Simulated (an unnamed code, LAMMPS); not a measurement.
# Amorphous Hg33S25Se8 (66 atoms): cost and accuracy of settings, part 3 of 3

One fixed geometry of amorphous Hg33S25Se8 (66 atoms) is solved on a ladder of settings. A setting counts as converged where the r.m.s. difference of forces stays under 1 % of the r.m.s. force.

unnamed code; Kohn-Sham DFT, PBE, PAW (set soft_2, large core), plane waves.

The cell: 33 Hg, 25 S and 8 Se. The quench rate of 10 K/ps is many orders above laboratory rates. The network of bonds at the start is that of the classical potential that made the cell. Only the Γ point is sampled in the main run, in a cell whose shortest periodic width is 12 Å. No spin–orbit coupling is included.

So far. Step 8 (Functional PBEsol): Forces differ from the reference by 57 meV/Å r.m.s., 16 % of their size; the pressure by -3.2 GPa. Step 9 (Own harder PAW set (690 eV)): Forces differ from the reference by 1.8 meV/Å r.m.s., 0.48 % of their size; the pressure by +0.034 GPa. It took 94 s and 12 cycles; the reference's time can't be set against it, since the two runs asked for unlike analyses.

## 10. Changed: basis.ecutwfc = "550 eV"

Changed here: basis.ecutwfc = "550 eV".

This step: Kohn-Sham DFT, PBE, PAW (set soft_2, large core), plane waves (unnamed code).

input.yaml

```yaml
crystal:
  lattice:
    - [12.034, 0.0, 0.0]
    - [0.0, 12.034, 0.0]
    - [0.0, 0.0, 12.034]
  atoms:
    [... the 66 atom lines of step 3 ...]
kpoints:
  mp_grid: { grid: [1, 1, 1] }
hamiltonian:
  xc: pbe
  pseudopotentials: { kind: paw, core: large }
scf:
  occupations: { method: fermi_dirac, width: 0.025 }
output:
  forces: true
  stress: true
  populations: true
  dos:
    method: { smearing: { sigma: 0.15 } }
    de: 0.1
    projected: { site_lists: { Hg: [Hg], S: [S], Se: [Se] } }
  eigenvalues: true
basis:
  ecutwfc: "550 eV"
```

Run with:

```sh
$ dft run input.yaml --threads 4 --pin off --max-ram 8192MiB --backend cpu --events-out ev --progress --plain --runs-dir out
```

Numbers of over 12 decimals in the logs are rounded to 6 here.

Output:

```text
[...]
Crystal: 66 atoms, lattice volume = 1742.730 Å³
Basis set: ecut = 550 eV, 50883 PW (Γ), exchange–correlation on 192×192×192 points (8 copies of the dense FFT grid, shifted against one another)
Bands: 363, of which v1, the nominal top of the filled ones, is band 297 counted from 1 (296 counted from 0)
Symmetry: 1 space group operations
[...]
k-points: 1
[...]
SCF iter   1: F=—  HF=-406459.521013 eV  |F-HF|=—  |Δ(HF+E_count)|=         —  Δρ=2.06e-2  dr2=1.45e1  ethr=3.10e-3  ⟨swp⟩=8.0  Hψ=1748  notcnv=0  defer=3
[...]
SCF iter  13: F=-406456.813619 eV  HF=-406456.813619 eV  |F-HF|=5.21e-8  |Δ(HF+E_count)|=   3.57e-8  Δρ=1.30e-6  dr2=6.72e-8  ethr=1.68e-11  ⟨swp⟩=15.0  Hψ=1970  notcnv=0
SCF 1 converged in 13 iterations: F = -406456.813619 eV  dr2 = 6.72e-8
[...]
SCF converged after 13 iterations
Free energy (F): -406456.813619 eV
[...]
Internal energy: -406456.769084 eV  (E = F + TS)
E sigma→0 (E₀):  -406456.791351 eV
Entropy (-TS):   -0.044534 eV (-0.675 meV/atom)
Fermi energy:    6.803720 eV
[...]
--- Forces (eV/Å), atoms counted from 1 ---
  atom   1  Hg    -0.12862320    -0.47615258    -0.19585707
  atom   2  Hg     0.40976329     0.06490596    -0.35011721
  atom   3  Hg    -0.18277554     0.22267121    -0.16654886
  atom   4  Hg     0.07160048    -0.03451917    -0.10980943
  atom   5  Hg     0.24057777    -0.64862651     0.40424827
  atom   6  Hg     0.42188877     0.07649608     0.27753177
  atom   7  Hg    -0.32825997     0.45814742     0.03743993
  atom   8  Hg     0.62354439    -0.11985862     0.15210487
  atom   9  Hg    -0.45621047    -0.51580590     0.08035997
  atom  10  Hg     0.04075163    -0.06928660     0.29106989
  atom  11  Hg    -0.25033314     0.76149096     0.51227724
  atom  12  Hg     0.11559854     0.03302558     0.28617554
  atom  13  Hg     0.05217833     0.57322045     0.24038646
  atom  14  Hg    -0.03399701    -0.24039285     0.30764717
[...]
atom  65  Se    -0.17797565     0.71080821     0.54678808
  atom  66  Se     0.16723821    -0.06663247    -0.26819759
  max |Σ_I F_I| component: 4.31e-5 eV/Å
--- Stress (GPa, compression-positive) ---
        0.510900       0.108571       0.250944
        0.108571       0.613285      -0.145032
        0.250944      -0.145032       0.376785
  P = ⅓ Tr σ = 0.5003 GPa (5.003 kbar)
--- Band table (eV) ---
[...]
--- Löwdin populations: 66 sites ---
  site symbol       q [e]
     0     Hg     11.0898
     1     Hg     11.1349
     2     Hg     10.9996
[...]
65     Se      6.8445
  spilling = 0.010474 (of n_electrons = 594.000000)
```

The job ended after 43 s (4 threads of Arm Neoverse V1, shared host; peak memory 2.9 GiB; 2.8 min of CPU time).

Forces differ from the reference by 0.24 meV/Å r.m.s., 0.067 % of their size, well within a tolerance of 1 %; the energy by -0.95 meV/atom.

## 11. The ladder side by side

Differences are against the plane-wave reference (Kohn-Sham DFT, PBE, PAW (set soft_2, large core), plane waves), whose r.m.s. force component is 0.363 eV/Å. Energies are set beside the reference only for runs with its functional, potentials and electron count. The program adds a Pulay correction for the finite basis to its stress, so pressure follows the cutoff otherwise than in a code without one. Times are for 4 threads of Arm Neoverse V1, shared host. The reference's time includes grids, which some other runs skip.

| run | Δ force, r.m.s. (meV/Å) | share of r.m.s. force (%) | Δ energy (meV/atom) | Δ pressure (GPa) | cycles | time | host memory (GiB) |
| --- | --- | --- | --- | --- | --- | --- | --- |
| reference | - | - | - | - | 13 | 39 s | 2.1 |
| support functions medium | 1.05 | 0.288 | -1.41 | 0.0144 | 17 | 3.1 min | 3.1 |
| k-mesh 2×2×2 | 89.7 | 24.7 | 0.861 | -0.0552 | 15 | 5.6 min | 5.7 |
| accuracy high | 0.007 | 0.0019 | 0 | 0 | 16 | 40 s | 2.2 |
| cutoff 250 eV | 19.4 | 5.35 | 443 | 0.171 | 13 | 16 s | 1.1 |
| functional PBEsol | 56.7 | 15.6 | - | -3.22 | 13 | 35 s | 2.1 |
| own harder PAW set (690 eV) | 1.76 | 0.484 | - | 0.0335 | 12 | 94 s | 5.5 |
| basis.ecutwfc = "550 eV" | 0.244 | 0.0672 | -0.953 | -0.0033 | 13 | 43 s | 2.9 |

## 12. What the reference run shows

With the settings judged, the reference run is read for its physics.

Neighbours are counted within 3.08 Å (Hg-S), 3.35 Å (Hg-Se).

Length of the force by element and coordination:

| element | coordination | atoms | mean length of the force (eV/Å) | spread | least | most |
| --- | --- | --- | --- | --- | --- | --- |
| Hg | all | 33 | 0.549 | 0.218 | 0.136 | 0.952 |
| Hg | 3 | 9 | 0.585 | 0.169 | 0.361 | 0.882 |
| Hg | 4 | 24 | 0.535 | 0.232 | 0.136 | 0.952 |
| S | all | 25 | 0.609 | 0.267 | 0.213 | 1.22 |
| S | 1 | 1 | 0.391 | 0 | 0.391 | 0.391 |
| S | 3 | 12 | 0.695 | 0.271 | 0.401 | 1.22 |
| S | 4 | 7 | 0.573 | 0.277 | 0.213 | 1.06 |
| S | 5 | 5 | 0.496 | 0.176 | 0.327 | 0.834 |
| Se | all | 8 | 0.626 | 0.212 | 0.323 | 0.927 |
| Se | 3 | 1 | 0.927 | 0 | 0.927 | 0.927 |
| Se | 4 | 5 | 0.604 | 0.180 | 0.377 | 0.914 |
| Se | 5 | 2 | 0.530 | 0.207 | 0.323 | 0.736 |

Löwdin charges by element and coordination (they lack the spilled electrons, 0.094 e an atom on average):

| element | coordination | atoms | mean charge (e) | spread | least | most |
| --- | --- | --- | --- | --- | --- | --- |
| Hg | all | 33 | 0.931 | 0.0976 | 0.754 | 1.09 |
| Hg | 3 | 9 | 0.847 | 0.0614 | 0.756 | 0.963 |
| Hg | 4 | 24 | 0.963 | 0.0897 | 0.754 | 1.09 |
| S | all | 25 | -0.742 | 0.106 | -0.923 | -0.444 |
| S | 1 | 1 | -0.444 | 0 | -0.444 | -0.444 |
| S | 3 | 12 | -0.679 | 0.0318 | -0.757 | -0.629 |
| S | 4 | 7 | -0.790 | 0.0398 | -0.859 | -0.744 |
| S | 5 | 5 | -0.884 | 0.0243 | -0.923 | -0.854 |
| Se | all | 8 | -0.747 | 0.0736 | -0.845 | -0.627 |
| Se | 3 | 1 | -0.627 | 0 | -0.627 | -0.627 |
| Se | 4 | 5 | -0.748 | 0.0616 | -0.810 | -0.646 |
| Se | 5 | 2 | -0.806 | 0.0388 | -0.845 | -0.767 |

Density of states as counts of states in windows of 1 eV (from the Fermi level), total and the larger projections:

| from (eV) | to (eV) | total | Hg d | S p | Hg s | Se p |
| --- | --- | --- | --- | --- | --- | --- |
| -10 | -8 | 0.0 | 0.0 | 0.0 | 0.0 | 0.0 |
| -8 | -7 | 77.2 | 64.5 | 7.6 | 2.3 | 2.5 |
| -7 | -6 | 249.9 | 233.9 | 8.2 | 2.8 | 2.6 |
| -6 | -5 | 18.0 | 7.0 | 3.9 | 4.7 | 1.6 |
| -5 | -4 | 38.2 | 7.2 | 12.5 | 12.3 | 4.0 |
| -4 | -3 | 27.6 | 2.8 | 14.0 | 4.0 | 5.2 |
| -3 | -2 | 43.4 | 4.1 | 27.7 | 2.0 | 7.6 |
| -2 | -1 | 48.3 | 4.2 | 30.1 | 2.2 | 9.5 |
| -1 | 0 | 24.6 | 1.2 | 14.5 | 2.3 | 5.1 |
| 0 | 1 | 26.0 | 0.6 | 12.2 | 7.8 | 2.8 |
| 1 | 2 | 25.1 | 0.3 | 7.7 | 10.3 | 3.1 |
| 2 | 3 | 17.8 | 0.1 | 5.0 | 6.8 | 1.7 |
| 3 | 4 | 19.6 | 0.1 | 1.1 | 1.2 | 0.5 |
| 4 | 5 | 34.0 | 0.1 | 1.1 | 0.7 | 0.4 |

The curve was stored every 0.10 eV, coarse against its broadening of 0.08 eV, so these counts are rough.

Between -14 and -10 eV lie 66 more states.

The levels nearest the highest filled one (over half full), pooled over k-points and spins:

| level less the highest filled one (eV) | occupation |
| --- | --- |
| -0.395 | 2 |
| -0.320 | 2 |
| -0.265 | 2 |
| -0.164 | 2 |
| -0.0677 | 1.98 |
| 0 | 1.77 |
| 0.111 | 0.164 |
| 0.137 | 0.063 |
| 0.164 | 0.021 |
| 0.281 | 0 |
| 0.327 | 0 |
| 0.416 | 0 |

Valence density in the bc plane at fractional x = 0.615, with atoms of Hg and S and Se within 0.2 Å of it. It is the smooth field of the valence electrons, not physical close to the nuclei.

Ten steps, logarithmic in the rise over the least value, from '0' (0.0 e/Å³) to '9' (3.8 e/Å³), each cell a mean:
```
5766764322111111247898642100001123
5666654333222223468999852100011223
4444444554444555568999752111123444
4322234565556776655776532111134565
4311124555456777643333211111235666
3210112333345666532111110001124554
2100011221223444322111111001122333
1001123332111223454432222111122221
1012357765311135677653322222333321
1113589997421246756764332234566543
2113689998531236776653222235665664
2112478986421124565533222345654664
2112345553210011233323333335666654
3322345543100000112334444333445444
6544567764210000013455543222233456
8655676675310000023566543211123578
7644677765310000013455532111123578
5433456654210000012333321001123455
4221234555421000001111100001234554
4311135788752100001111000012356666
5321247999863100012221100012466566
5433346899863100112222100012456666
5566655676542100122332210012345555
5766764333321100124555321001122334
```
Columns run along b (12.0 Å), rows up along c (12.0 Å). Atoms in or near the plane, at fractional coordinates: Hg at (0.21, 0.56), Hg at (0.59, 0.92), S at (0.19, 0.34), S at (0.52, 0.59), S at (0.08, 0.98), Se at (0.88, 0.52).

Electrostatic potential energy in the bc plane at fractional x = 0.615, with atoms of Hg and S and Se within 0.2 Å of it. With pseudopotentials it is smooth inside the atoms' cores, unlike the true potential.

Ten even steps from '0' (-44 eV) to '9' (12 eV), each cell a mean:
```
7323269999999999985112689999999999
8644589999999999971000279999999999
9988998888999888873000489999999888
8999998767886435887546899999998767
8999998888885223799999999999998667
9999999999997556899999999999999888
9999999999999999999999999999999999
9999999999999999988999999999999999
9999975468999998533689999999999999
9999720004899996233279999999855789
9999710002899997322489999997200169
9999852126899999877899999997100048
9999988789999999999999999998621479
9999988899999999999999999999988889
6899853468999999999988899999999876
3688623237999999999877899999999742
3688732248999999999988899999999853
8899987789999999999999999999999987
9999999888899999999999999999998888
8999997422589999999999999999973126
8999985100169999999999999999850002
8999986200279999999999999999972015
8766788755789999999999999999998778
7422379999999999999878999999999999
```
Columns run along b (12.0 Å; values clipped at the 3rd and 97th percentile), rows up along c (12.0 Å). Atoms in or near the plane, at fractional coordinates: Hg at (0.21, 0.56), Hg at (0.59, 0.92), S at (0.19, 0.34), S at (0.52, 0.59), S at (0.08, 0.98), Se at (0.88, 0.52).

Mean Löwdin charges: Hg +0.93, S -0.74, Se -0.75 e (they miss 1.0 % of the electrons, so they add up to more than the cell's charge). Within 0.4 eV of the Fermi level the largest share is S p (59 % of the projected weight).

## 13. Structure statistics

Bonds and neighbours are counted at the geometry of the runs.

Density 7.67 g/cm³, 26.41 Å³ an atom.

Pair distribution functions g(r), in bins of 0.2 Å:

| r (Å) | total | Hg-Hg | Hg-S | Hg-Se | S-S | S-Se | Se-Se |
| --- | --- | --- | --- | --- | --- | --- | --- |
| 2.50 | 1.11 | 0.00 | 2.94 | 0.00 | 0.00 | 0.00 | 0.00 |
| 2.70 | 3.71 | 0.00 | 7.22 | 7.56 | 0.00 | 0.48 | 0.00 |
| 2.90 | 0.64 | 0.00 | 0.50 | 2.54 | 1.00 | 0.00 | 0.00 |
| 3.10 | 0.66 | 0.13 | 0.09 | 1.08 | 2.56 | 0.00 | 6.81 |
| 3.30 | 0.58 | 1.03 | 0.47 | 0.00 | 0.80 | 0.00 | 2.08 |
| 3.50 | 0.77 | 2.37 | 0.07 | 0.22 | 0.91 | 0.00 | 0.00 |
| 3.70 | 0.72 | 1.31 | 0.48 | 0.56 | 0.81 | 0.26 | 0.00 |
| 3.90 | 1.15 | 1.67 | 0.89 | 1.21 | 0.56 | 1.58 | 1.48 |
| 4.10 | 1.23 | 2.04 | 0.75 | 0.32 | 1.99 | 1.03 | 1.34 |
| 4.30 | 1.64 | 1.85 | 1.19 | 0.70 | 2.51 | 2.83 | 1.22 |
| 4.50 | 1.14 | 1.00 | 0.78 | 0.93 | 1.88 | 2.24 | 0.00 |
| 4.70 | 1.11 | 0.86 | 1.10 | 1.32 | 1.30 | 1.12 | 1.94 |
| 4.90 | 0.94 | 0.85 | 0.98 | 1.09 | 0.64 | 1.02 | 2.77 |
| 5.10 | 0.77 | 0.64 | 0.84 | 1.10 | 0.67 | 0.67 | 0.00 |
| 5.30 | 0.85 | 0.77 | 0.90 | 1.12 | 0.55 | 0.98 | 0.78 |
| 5.50 | 0.69 | 0.59 | 0.78 | 0.52 | 0.58 | 1.03 | 0.69 |
| 5.70 | 0.99 | 0.78 | 1.34 | 1.20 | 0.41 | 0.74 | 0.69 |
| 5.90 | 1.03 | 0.73 | 1.15 | 1.29 | 1.14 | 0.90 | 0.61 |

Bonds by pair of elements; cutoffs follow the first minimum of g(r), held within bounds set by covalent radii, and pairs that aren't listed don't count as bonded:

| pair A-B | cutoff (Å) | bonds | mean length (Å) | spread (Å) | shortest (Å) | B about A | A about B |
| --- | --- | --- | --- | --- | --- | --- | --- |
| Hg-S | 3.08 | 90 | 2.67 | 0.086 | 2.53 | 2.73 | 3.6 |
| Hg-Se | 3.35 | 33 | 2.80 | 0.151 | 2.63 | 1 | 4.12 |

How many atoms have how many bonded neighbours:

| element | mean | 1 | 3 | 4 | 5 |
| --- | --- | --- | --- | --- | --- |
| Hg | 3.73 | 0 | 9 | 24 | 0 |
| S | 3.6 | 1 | 12 | 7 | 5 |
| Se | 4.12 | 0 | 1 | 5 | 2 |

Bond angles, per cent of each kind in bins of 5°:

| angle (°) | Hg-S-Hg | S-Hg-S | S-Hg-Se | Hg-Se-Hg | Se-Hg-Se |
| --- | --- | --- | --- | --- | --- |
| 60–65 | 0.0 | 0.0 | 0.0 | 0.0 | 9.1 |
| 65–70 | 0.0 | 0.0 | 0.0 | 5.7 | 0.0 |
| 70–75 | 0.0 | 1.1 | 0.0 | 3.8 | 0.0 |
| 75–80 | 7.8 | 2.2 | 0.0 | 15.1 | 0.0 |
| 80–85 | 14.8 | 3.3 | 1.5 | 9.4 | 0.0 |
| 85–90 | 7.8 | 5.4 | 4.4 | 11.3 | 9.1 |
| 90–95 | 3.9 | 6.5 | 10.3 | 1.9 | 18.2 |
| 95–100 | 10.2 | 10.9 | 8.8 | 7.5 | 9.1 |
| 100–105 | 10.9 | 8.7 | 13.2 | 5.7 | 18.2 |
| 105–110 | 11.7 | 12.0 | 14.7 | 7.5 | 0.0 |
| 110–115 | 5.5 | 17.4 | 10.3 | 3.8 | 9.1 |
| 115–120 | 5.5 | 13.0 | 14.7 | 5.7 | 9.1 |
| 120–125 | 2.3 | 5.4 | 10.3 | 3.8 | 18.2 |
| 125–130 | 3.9 | 6.5 | 1.5 | 0.0 | 0.0 |
| 130–135 | 1.6 | 3.3 | 5.9 | 3.8 | 0.0 |
| 135–140 | 1.6 | 3.3 | 2.9 | 1.9 | 0.0 |
| 140–145 | 1.6 | 0.0 | 0.0 | 3.8 | 0.0 |
| 145–150 | 2.3 | 0.0 | 1.5 | 3.8 | 0.0 |
| 150–155 | 0.8 | 0.0 | 0.0 | 5.7 | 0.0 |
| 155–160 | 3.9 | 0.0 | 0.0 | 0.0 | 0.0 |
| 160–165 | 2.3 | 1.1 | 0.0 | 0.0 | 0.0 |
| 165–170 | 0.8 | 0.0 | 0.0 | 0.0 | 0.0 |
| 170–175 | 0.0 | 0.0 | 0.0 | 0.0 | 0.0 |
| 175–180 | 0.8 | 0.0 | 0.0 | 0.0 | 0.0 |

Bond angles (no mean is given where the spread exceeds 20°):

| angle | count | mean (°) | spread (°) |
| --- | --- | --- | --- |
| Hg-S-Hg | 128 | - | - |
| S-Hg-S | 92 | 109 | 15.3 |
| S-Hg-Se | 68 | 110 | 14.1 |
| Hg-Se-Hg | 53 | - | - |
| Se-Hg-Se | 11 | 101 | 17.7 |

Bond length by coordination (bonds to H left out):

| element | coordination | atoms | mean bond length (Å) |
| --- | --- | --- | --- |
| Hg | 3 | 9 | 2.67 |
| Hg | 4 | 24 | 2.71 |
| S | 1 | 1 | 2.64 |
| S | 3 | 12 | 2.67 |
| S | 4 | 7 | 2.65 |
| S | 5 | 5 | 2.67 |
| Se | 3 | 1 | 2.80 |
| Se | 4 | 5 | 2.77 |
| Se | 5 | 2 | 2.85 |

Rings of the network by King's shortest-path rule, up to 12 atoms, one path for each pair of neighbours; H, halogens, alkali and alkaline-earth atoms are left out, and the last column divides by all other atoms, bonded or not:

| ring size (atoms) | rings | per network atom |
| --- | --- | --- |
| 4 | 19 | 0.288 |
| 6 | 51 | 0.773 |
| 8 | 54 | 0.818 |
| 10 | 5 | 0.076 |

First main peaks of g(r), for some of the pairs, lie near 2.6 Å (Hg-S), 2.7 Å (Hg-Se) and 3.1 Å (S-S). By these cutoffs 73 % of Hg atoms have 4, 48 % of S atoms have 3 and 62 % of Se atoms have 4 bonded neighbours. Rings of 8 atoms are the most common (42 % of those counted); sizes run from 4 to 10.

Local excerpt of 10 atoms (numbers count through the whole input) about Se62, which has 3 bonded neighbours where the commonest count for Se is 4; x, y, z are measured from there.

| atom | x | y | z | distance (Å) | bonds | Löwdin charge (e) | Fx | Fy | Fz (eV/Å) |
| --- | --- | --- | --- | --- | --- | --- | --- | --- | --- |
| Se62 | 0.00 | 0.00 | 0.00 | 0.00 | 3 | -0.63 | 0.56 | -0.62 | -0.40 |
| Hg6 | -0.13 | -2.50 | 0.87 | 2.65 | 3 | 0.85 | 0.42 | 0.08 | 0.28 |
| Hg14 | -0.09 | 0.81 | 2.75 | 2.87 | 4 | 0.88 | -0.03 | -0.24 | 0.31 |
| Hg7 | 1.44 | -1.30 | -2.13 | 2.88 | 4 | 0.92 | -0.33 | 0.46 | 0.04 |
| Se65 | 2.41 | 1.85 | 0.09 | 3.04 | 4 | -0.71 | -0.18 | 0.71 | 0.55 |
| Se63 | -2.02 | 1.47 | -1.85 | 3.11 | 4 | -0.78 | -0.27 | 0.32 | -0.26 |
| Hg15 | -2.76 | -1.31 | -2.29 | 3.82 | 4 | 1.01 | -0.29 | -0.40 | -0.26 |
| Se61 | -2.56 | -2.85 | -0.14 | 3.83 | 4 | -0.81 | -0.55 | -0.20 | -0.29 |
| Hg23 | -1.85 | 3.43 | 0.00 | 3.90 | 3 | 0.90 | -0.10 | 0.23 | 0.26 |
| S55 | 2.16 | -0.34 | 3.69 | 4.29 | 4 | -0.76 | -0.39 | 0.63 | -0.27 |

The column of bonds counts only the pairs Hg-S within 3.08 Å, Hg-Se within 3.35 Å; other neighbours, such as metal atoms beside each other in a compound, aren't counted, and periodic images can show an atom twice.

## 14. Results

```
free energy per atom        : -6158.4356 eV/atom
pressure                    : 0.5036 GPa
r.m.s. force component      : 0.3627 eV/Å
wall time of the 8 DFT runs : 13 min
```

In words: Tightening the reference moves its forces by 0.067 % with a cutoff of 550 eV, 25 % with the k-mesh 2×2×2 and 0.0019 % with the preset high at the same cutoff, so it isn't converged in k-sampling. Of the other numerical variants, support functions medium (0.29 %) stays within 1 % of the reference; cutoff 250 eV (5.3 %) lies over 1 %. Among the changes of functional, dispersion, potentials or spin set against this reference, functional PBEsol moves the forces most, by 57 meV/Å r.m.s. (16 %). At 66 atoms the run with support functions medium takes roughly 4.8 times the time of plane waves (whose run also made extra analyses, so the like-for-like ratio is larger), in 17 SCF cycles against 13. Differences between support functions and plane waves include what basis error the plane-wave run still has.

Counting bands leaves a spacing of only 0.11 eV (at Γ alone), which the smearing bridges: 3 levels are partly filled by over 2 %, so a gap, if any, is small at this level. With the cutoffs above, 73 % of Hg atoms have 4, 48 % of S atoms have 3 and 62 % of Se atoms have 4 bonded neighbours.

What to keep in mind: The geometry was minimised with a classical potential after classical dynamics and isn't relaxed at this level: its force components are 0.36 eV/Å r.m.s.

[Logs are printed without paths, hosts, clocks, repeated set-up lines and the standing remarks that a program may print on its own settings, such as how far it seeks lower states.]

[Hosts, paths, dates, database ids (printed as entryN), source tags and the programs' standing remarks are cut or masked in the printed files.]
